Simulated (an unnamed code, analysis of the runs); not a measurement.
# From contact to tunnelling in a linear Se chain, part 3 of 5

Aim: how does the conductance of a linear Se chain fall as one bond is opened?

unnamed code; DFT PBEsol, plane waves, PAW; relaxation of a chain's period (the session's first sound run).

So far, conductance of the junction (G₀): step 4 (the open system, stretch of the bond -0.2 Å) 2.93. Also conductance of the lead as this run defines it (G₀): step 3 (bands of the perfect wire) 3.00.

## (5) Transmission, stretch of the bond 0.3 Å

Level of this step: DFT PBEsol, plane waves, PAW; transmission of a junction in a chain (unnamed code).

The bond is now opened by 0.3 Å, the other bonds kept.

The cell differs from the one that the last finished run ended in (c 30.337 → 30.837 Å).

Input file input.yaml:

```yaml
crystal:
  lattice:
    - [7.5, 0.0, 0.0]
    - [0.0, 7.5, 0.0]
    - [0.0, 0.0, 30.837310156]
  atoms:
    - { symbol: Se, position: [0.5, 0.5, 0.0] }
    - { symbol: Se, position: [0.5, 0.5, 0.076174733] }
    - { symbol: Se, position: [0.5, 0.5, 0.152349465] }
    - { symbol: Se, position: [0.5, 0.5, 0.228524198] }
    - { symbol: Se, position: [0.5, 0.5, 0.304698931] }
    - { symbol: Se, position: [0.5, 0.5, 0.380873663] }
    - { symbol: Se, position: [0.5, 0.5, 0.466776871] }
    - { symbol: Se, position: [0.5, 0.5, 0.542951604] }
    - { symbol: Se, position: [0.5, 0.5, 0.619126337] }
    - { symbol: Se, position: [0.5, 0.5, 0.695301069] }
    - { symbol: Se, position: [0.5, 0.5, 0.771475802] }
    - { symbol: Se, position: [0.5, 0.5, 0.847650535] }
    - { symbol: Se, position: [0.5, 0.5, 0.923825267] }
kpoints:
  mp_grid: { grid: [1, 1, 4] }
scf:
  occupations: { method: fermi_dirac, width: 0.05 }
hamiltonian:
  xc: pbesol
output:
  transmission:
    e_range: [-2, 2]
    de: 0.035
    kmesh: [1, 1]
    reduced_basis: true
    leads: [[12, 0]]
  dos: { projected: true, e_range: [-4, 3] }
  write_potential: true
  write_density: true
  volumetric_format: npy
```

Run with:

```bash
> dft run input.yaml --threads 4 --pin off --max-ram 8192MiB --backend cpu --events-out ev --progress --plain --runs-dir out
```

Numbers of over 12 decimals in the logs are rounded to 6 here.

Log:

```text
[...]
Crystal: 13 atoms, lattice volume = 1734.599 Å³
Basis set: ecut = 420 eV, 33943 PW (Γ)
Bands: 125, of which v1, the nominal top of the filled ones, is band 104 counted from 1 (103 counted from 0)
Symmetry: 16 space group operations
[...]
k-points: 3 of 4
[...]
SCF iter   1: F=—  HF=-70505.539526 eV  |F-HF|=—  |Δ(HF+E_count)|=         —  Δρ=3.04e-3  dr2=3.30e-1  ethr=1.77e-3  ⟨swp⟩=5.7  Hψ=1378  notcnv=0  defer=7
[...]
SCF iter   7: F=-70505.478831 eV  HF=-70505.478830 eV  |F-HF|=1.50e-7  |Δ(HF+E_count)|=   6.23e-7  Δρ=1.90e-6  dr2=8.70e-8  ethr=4.81e-11  ⟨swp⟩=12.3  Hψ=1384  notcnv=0
SCF 1 converged in 7 iterations: F = -70505.478831 eV  dr2 = 8.70e-8
[...]
transmission: 39 of 234 steps passed
transmission: 78 of 234 steps passed
[...]
transmission: 234 of 234 steps passed
[...]
SCF converged after 7 iterations
Free energy (F): -70505.478831 eV
[...]
Internal energy: -70505.408961 eV  (E = F + TS)
E sigma→0 (E₀):  -70505.443896 eV
Entropy (-TS):   -0.069870 eV (-5.375 meV/atom)
Fermi energy:    -2.996848 eV
[...]
--- Band table (eV) ---
  k-point 0: bands = [... 100 lower, -3.8654, -3.8654, -2.9752, -2.9752, -2.9078, -2.9078, -2.2124, -2.2124, ... 17 higher]
  k-point 1: bands = [... 100 lower, -3.6835, -3.6835, -3.1826, -3.1826, -2.7309, -2.7120, -2.7120, -2.3179, ... 17 higher]
  k-point 2: bands = [... 100 lower, -3.4889, -3.4889, -3.3794, -3.3794, -3.3006, -2.5420, -2.5420, -2.4569, ... 17 higher]
--- Transmission ---
  basis      : 497 plane waves across, 39 finite elements along
  points     : 1, standing for a mesh of 1 x 1
[...]
filled         : 40.7 meV over the level at which it is neutral
    channels       : 3.000000e0 a spin
[...]
junction   : crystal 0 to crystal 0, -1.87 to 26.62 Å
    transmission   : 2.800292e0 a spin
[...]
conductance    : 3.8570e14 S/m² at 300 K (3.8570e14 on every other energy)
[...]
resistance     : 1.7280e-4 Ω µm² beyond half of each lead's own
```

Elapsed: 35 s, on 4 threads of Arm Neoverse V2, shared host; peak memory 3.1 GiB.

Numbers from this step:

```
energy at zero smearing                                      : -70505.4439 eV
transmission at the energy nearest the Fermi level, one spin : 2.800
step of the lead's Hamiltonian                               : 25.8 meV
conductance of the junction                                  : 2.800 G₀
```

Table of transmission, one spin by energy, zero at the Fermi level:

```csv
energy (eV),"transmission, one spin"
-2.000,2.09
-1.790,2.23
-1.615,2.31
-1.405,2.38
-1.195,2.46
-0.985,2.53
-0.810,2.59
-0.600,2.64
-0.390,2.70
-0.215,2.75
-0.005,2.80
0.135,2.81
0.205,2.81
0.415,2.74
0.590,2.60
0.800,2.45
1.010,0.903
1.185,0.903
1.395,0.902
1.605,0.902
1.815,0.902
```

Projected DOS an atom over height of the atomic layer and energy from the Fermi level. Layers: Se Se Se Se Se Se Se Se Se Se Se Se Se (hydrogen named only where alone); broadened by a Gaussian of 0.15 eV, since few k-points sample the long cell.

Values in states/eV, 22 rows by 13 columns, each cell a mean:
```
0.09 0.15 0.11 0.13 0.14 0.14 0.13 0.11 0.15 0.09 0.17 0.08 0.17
0.49 0.46 0.37 0.32 0.29 0.29 0.32 0.37 0.46 0.49 0.54 0.50 0.54
1.35 1.26 1.18 0.97 0.89 0.89 0.97 1.18 1.26 1.35 1.22 1.25 1.22
1.05 1.16 1.26 1.15 1.07 1.07 1.15 1.26 1.16 1.05 0.81 0.79 0.81
0.67 0.63 0.88 1.03 1.08 1.08 1.03 0.88 0.63 0.67 0.81 0.97 0.81
0.71 0.56 0.75 0.90 0.97 0.97 0.90 0.75 0.56 0.71 0.77 0.88 0.77
1.00 0.60 0.53 0.83 1.00 1.00 0.83 0.53 0.60 1.00 0.71 0.51 0.71
0.72 0.59 0.46 0.68 0.82 0.82 0.68 0.46 0.59 0.72 0.58 0.53 0.58
0.52 1.02 0.51 0.59 1.01 1.01 0.59 0.51 1.02 0.52 0.57 0.99 0.57
0.55 0.87 0.61 0.58 0.99 0.99 0.58 0.61 0.87 0.55 0.71 0.75 0.71
0.59 0.75 0.96 0.45 1.14 1.14 0.45 0.96 0.75 0.59 1.09 0.38 1.09
0.76 0.58 0.97 0.41 1.11 1.11 0.41 0.97 0.58 0.76 0.78 0.63 0.78
1.19 0.38 1.21 0.40 1.25 1.25 0.40 1.21 0.38 1.19 0.42 1.16 0.42
0.69 0.79 0.86 0.59 1.16 1.16 0.59 0.86 0.79 0.69 0.90 0.64 0.90
0.61 1.27 0.68 0.92 1.30 1.30 0.92 0.68 1.27 0.61 1.15 0.71 1.15
1.07 1.45 0.43 1.39 1.28 1.28 1.39 0.43 1.45 1.07 0.74 1.40 0.74
1.60 0.95 0.82 1.86 1.17 1.17 1.86 0.82 0.95 1.60 1.26 0.98 1.26
1.42 1.37 2.14 2.27 0.97 0.97 2.27 2.14 1.37 1.42 1.73 1.81 1.73
1.95 2.26 2.51 1.78 0.60 0.60 1.78 2.51 2.26 1.95 2.02 2.16 2.02
0.86 0.78 0.71 0.52 0.22 0.22 0.52 0.71 0.78 0.86 0.86 0.82 0.86
0.23 0.16 0.15 0.20 0.19 0.19 0.20 0.15 0.16 0.23 0.20 0.15 0.20
0.22 0.16 0.12 0.18 0.23 0.23 0.18 0.12 0.16 0.22 0.17 0.12 0.17
```
Columns: height of the atomic layer (Å) from 2.35 to 30.8 (not evenly spaced); rows upwards: energy from the Fermi level (eV) from -3.98 to 1.47.

The conductance is 2.80 G₀, with 3 channels a spin open in the lead. The conductance is 0.96 times that of the last run that gave one. The lead's Hamiltonian steps by 25.8 meV, which the program calls too much for a lead.

## (6) Conductance and thermopower from T(E)

This step: Landauer integrals over the computed T(E), interpolated linearly between its energies (analysis of the runs above).

Conductance and thermopower are moments of T(E) over the thermal window; sliding the window along E stands for a gate that leaves T(E) rigid.

This step gave:

```
conductance at 300 K, interpolated from T(E) : 2.800 G₀
thermopower at 300 K                         : -0.4198 μV/K
Lorenz number over L0                        : 0.9982
```

T(E) held rigid; rough near sharp steps of T(E). The conductance at 300 K by shift of the leads' level:

shift of the leads' level (eV), conductance at 300 K (G₀) and a bar from the least value:
```
    -1.65       2.29 ######################
    -1.55       2.33 ######################
    -1.45       2.37 #######################
    -1.40       2.38 #######################
    -1.30       2.42 ########################
    -1.20       2.46 ########################
    -1.10       2.49 #########################
    -1.05       2.51 #########################
    -0.95       2.54 ##########################
    -0.85       2.57 ##########################
    -0.75       2.60 ###########################
    -0.65       2.63 ###########################
    -0.60       2.64 ###########################
    -0.50       2.66 ############################
    -0.40       2.69 ############################
    -0.30       2.72 #############################
    -0.20       2.75 #############################
    -0.15       2.77 #############################
    -0.05       2.79 ##############################
     0.05       2.81 ##############################
     0.15       2.81 ##############################
     0.20       2.81 ##############################
     0.30       2.79 ##############################
     0.40       2.75 #############################
     0.50       2.68 ############################
     0.60       2.59 ###########################
     0.65       2.55 ##########################
     0.75       2.47 #########################
     0.85       2.45 ########################
     0.95       1.84 ###############
     1.05       0.95 #
     1.10       0.91 
     1.20       0.90 
     1.30       0.90 
     1.40       0.90 
     1.45       0.90 
     1.55       0.90 
     1.65       0.90
```

T(E) held rigid; rough near sharp steps of T(E). Thermopower at 300 K against shift of the leads' level:

shift of the leads' level (eV), thermopower at 300 K (μV/K) and a bar from the least value:
```
    -1.65       -1.3 
    -1.55       -1.1 
    -1.45       -1.1 
    -1.40       -1.1 
    -1.30       -1.1 
    -1.20       -1.1 
    -1.10       -1.1 
    -1.05       -1.0 
    -0.95       -0.9 
    -0.85       -0.8 
    -0.75       -0.7 
    -0.65       -0.7 
    -0.60       -0.7 
    -0.50       -0.7 
    -0.40       -0.8 
    -0.30       -0.8 
    -0.20       -0.8 
    -0.15       -0.7 
    -0.05       -0.5 
     0.05       -0.3 #
     0.15        0.1 #
     0.20        0.3 #
     0.30        0.8 #
     0.40        1.4 ##
     0.50        2.2 ##
     0.60        2.6 ##
     0.65        2.5 ##
     0.75        1.4 ##
     0.85        3.1 ###
     0.95       50.2 ##############################
     1.05       19.4 ############
     1.10        4.3 ###
     1.20        0.2 #
     1.30        0.0 #
     1.40        0.0 #
     1.45        0.0 #
     1.55        0.0 #
     1.65        0.0 #
```

The two levels move by half the bias each and T(E) is held rigid. The current from the zero-bias T(E) by bias:

```csv
bias (V),current from the zero-bias T(E) (μA)
0.000,0
0.100,21.7
0.200,43.4
0.300,65.0
0.400,86.6
0.500,108
0.600,129
0.700,151
0.800,172
0.900,193
1.000,214
1.100,234
1.200,255
1.300,275
1.400,295
1.500,315
1.600,334
1.700,354
1.800,373
1.900,391
2.000,407
```

By hand, Mott's formula: S = −(π²k²T/3e) d ln T/dE, and π²k²T/3e = 7.33 μV/K × eV at 300 K. The computed T is 2.79 at -0.075 eV and 2.81 at +0.065 eV, so d ln T/dE ≈ 0.0600 per eV and S ≈ -0.440 μV/K, against -0.420 from the integrals.

The thermopower is -0.420 μV/K. The Lorenz ratio is 1.00, where the Wiedemann-Franz law gives 1. Moving the level by up to 0.1 eV either way gives -0.64 to -0.12 μV/K.

## (7) Transmission, stretch of the bond 0.7 Å

This step: DFT PBEsol, plane waves, PAW; transmission of a junction in a chain (unnamed code).

The bond is now opened by 0.7 Å, the other bonds kept.

The cell differs from the one that the last finished run ended in (c 30.837 → 31.237 Å).

input.yaml, the sections that differ from step 5:

```yaml
crystal:
  lattice:
    - [7.5, 0.0, 0.0]
    - [0.0, 7.5, 0.0]
    - [0.0, 0.0, 31.237310156]
  atoms:
    - { symbol: Se, position: [0.5, 0.5, 0.0] }
    - { symbol: Se, position: [0.5, 0.5, 0.0751993] }
    - { symbol: Se, position: [0.5, 0.5, 0.1503986] }
    - { symbol: Se, position: [0.5, 0.5, 0.2255979] }
    - { symbol: Se, position: [0.5, 0.5, 0.3007972] }
    - { symbol: Se, position: [0.5, 0.5, 0.3759965] }
    - { symbol: Se, position: [0.5, 0.5, 0.4736049] }
    - { symbol: Se, position: [0.5, 0.5, 0.5488042] }
    - { symbol: Se, position: [0.5, 0.5, 0.6240035] }
    - { symbol: Se, position: [0.5, 0.5, 0.6992028] }
    - { symbol: Se, position: [0.5, 0.5, 0.7744021] }
    - { symbol: Se, position: [0.5, 0.5, 0.8496014] }
    - { symbol: Se, position: [0.5, 0.5, 0.9248007] }
# kpoints, scf, hamiltonian, output: as in step 5
```

Log:

```text
[...]
Crystal: 13 atoms, lattice volume = 1757.099 Å³
Basis set: ecut = 420 eV, 34385 PW (Γ)
Bands: 125, of which v1, the nominal top of the filled ones, is band 104 counted from 1 (103 counted from 0)
Symmetry: 16 space group operations
[...]
k-points: 3 of 4
[...]
basis      : 497 plane waves across, 39 finite elements along
  points     : 1, standing for a mesh of 1 x 1
[...]
filled         : 53.4 meV over the level at which it is neutral
    channels       : 3.000000e0 a spin
[...]
junction   : crystal 0 to crystal 0, -1.87 to 27.02 Å
    transmission   : 1.906685e0 a spin
[...]
conductance    : 2.6268e14 S/m² at 300 K (2.6272e14 on every other energy)
[...]
resistance     : 1.3870e-3 Ω µm² beyond half of each lead's own
[key lines of the parts left out:]
SCF converged after 8 iterations
Free energy (F): -70505.090319 eV
Fermi energy:    -3.059081 eV
```

Run time: 41 s. Hardware: 4 threads; peak memory 3.1 GiB; 2.6 min of CPU time.

The transmission, one spin by energy, zero at the Fermi level:

energy (eV), transmission, one spin and a bar from the least value:
```
    -2.00       0.76 ###
    -1.90       0.81 ####
    -1.79       0.85 #####
    -1.69       0.90 ######
    -1.58       0.94 #######
    -1.48       0.97 ########
    -1.37       1.01 #########
    -1.23       1.07 ##########
    -1.12       1.12 ###########
    -1.02       1.18 ############
    -0.92       1.23 ##############
    -0.81       1.29 ###############
    -0.70       1.35 ################
    -0.60       1.40 #################
    -0.49       1.47 ###################
    -0.39       1.54 ####################
    -0.28       1.63 ######################
    -0.18       1.74 #########################
    -0.07       1.84 ###########################
    -0.01       1.91 ############################
     0.07       1.95 #############################
     0.14       1.98 ##############################
     0.17       1.98 ##############################
     0.28       1.92 #############################
     0.38       1.78 ##########################
     0.48       1.59 #####################
     0.59       1.39 #################
     0.69       1.25 ##############
     0.80       1.21 #############
     0.91       1.50 ####################
     1.01       0.61 
     1.11       0.61 
     1.22       0.61 
     1.36       0.61 
     1.47       0.62 
     1.57       0.62 
     1.68       0.62 
     1.78       0.62 
     1.89       0.62 
     1.99       0.62
```

The conductance is 1.91 G₀, with 3 channels a spin open in the lead. The conductance is 0.68 times that of the last run that gave one. The lead's Hamiltonian steps by 51.5 meV, which the program calls too much for a lead.

## (8) The open system, stretch of the bond 1.2 Å

The bond is now opened by 1.2 Å, the other bonds kept.

The cell differs from the one that the last finished run ended in (c 31.237 → 31.737 Å).

input.yaml, the sections that differ from step 7:

```yaml
crystal:
  lattice:
    - [7.5, 0.0, 0.0]
    - [0.0, 7.5, 0.0]
    - [0.0, 0.0, 31.737310156]
  atoms:
    - { symbol: Se, position: [0.5, 0.5, 0.0] }
    - { symbol: Se, position: [0.5, 0.5, 0.074014586] }
    - { symbol: Se, position: [0.5, 0.5, 0.148029171] }
    - { symbol: Se, position: [0.5, 0.5, 0.222043757] }
    - { symbol: Se, position: [0.5, 0.5, 0.296058342] }
    - { symbol: Se, position: [0.5, 0.5, 0.370072928] }
    - { symbol: Se, position: [0.5, 0.5, 0.481897901] }
    - { symbol: Se, position: [0.5, 0.5, 0.555912487] }
    - { symbol: Se, position: [0.5, 0.5, 0.629927072] }
    - { symbol: Se, position: [0.5, 0.5, 0.703941658] }
    - { symbol: Se, position: [0.5, 0.5, 0.777956243] }
    - { symbol: Se, position: [0.5, 0.5, 0.851970829] }
    - { symbol: Se, position: [0.5, 0.5, 0.925985414] }
# kpoints, scf, hamiltonian, output: as in step 7
```

Log:

```text
[...]
Crystal: 13 atoms, lattice volume = 1785.224 Å³
Basis set: ecut = 420 eV, 34875 PW (Γ)
Bands: 125, of which v1, the nominal top of the filled ones, is band 104 counted from 1 (103 counted from 0)
Symmetry: 16 space group operations
[...]
k-points: 3 of 4
[...]
basis      : 497 plane waves across, 40 finite elements along
  points     : 1, standing for a mesh of 1 x 1
[...]
filled         : 66.0 meV over the level at which it is neutral
    channels       : 3.000000e0 a spin
[...]
junction   : crystal 0 to crystal 0, -1.87 to 27.52 Å
    transmission   : 7.160193e-1 a spin
[...]
conductance    : 9.8864e13 S/m² at 300 K (9.8912e13 on every other energy)
[...]
resistance     : 7.6950e-3 Ω µm² beyond half of each lead's own
[key lines of the parts left out:]
SCF converged after 9 iterations
Free energy (F): -70504.800088 eV
Fermi energy:    -3.104683 eV
```

The job ended after 38 s (4 threads; peak memory 3.2 GiB; 2.4 min of CPU time).

Transmission, one spin against energy, zero at the Fermi level:

energy (eV), transmission, one spin and a bar from the least value:
```
   -2.000      0.212 
   -1.895      0.225 #
   -1.790      0.238 #
   -1.685      0.251 ##
   -1.615      0.259 ##
   -1.510      0.271 ###
   -1.405      0.283 ####
   -1.300      0.296 ####
   -1.195      0.311 #####
   -1.090      0.329 ######
   -0.985      0.349 #######
   -0.915      0.363 ########
   -0.810      0.385 #########
   -0.705      0.407 ##########
   -0.600      0.431 ###########
   -0.495      0.458 #############
   -0.390      0.491 ###############
   -0.285      0.535 #################
   -0.215      0.572 ###################
   -0.110      0.640 ######################
   -0.005      0.716 ##########################
    0.100      0.776 #############################
    0.170      0.788 ##############################
    0.205      0.782 ##############################
    0.310      0.717 ##########################
    0.415      0.611 #####################
    0.485      0.541 #################
    0.590      0.462 #############
    0.695      0.419 ###########
    0.800      0.417 ###########
    0.905      0.659 #######################
    1.010      0.284 ####
    1.115      0.287 ####
    1.185      0.289 ####
    1.290      0.293 ####
    1.395      0.296 ####
    1.500      0.300 #####
    1.605      0.304 #####
    1.710      0.309 #####
    1.815      0.313 #####
    1.885      0.316 #####
```

The conductance is 0.718 G₀, with 3 channels a spin open in the lead. The conductance is 0.38 times that of the last run that gave one. The lead's Hamiltonian steps by 72.4 meV, which the program calls too much for a lead. The largest term of the program's error estimate is 13 %.

(Part 3 of 5 ends here.)

[Logs are printed without paths, hosts, clocks, repeated set-up lines and the standing remarks that a program may print on its own settings, such as how far it seeks lower states.]

[Hosts, paths, dates, database ids (printed as entryN), source tags and the programs' standing remarks are cut or masked in the printed files.]
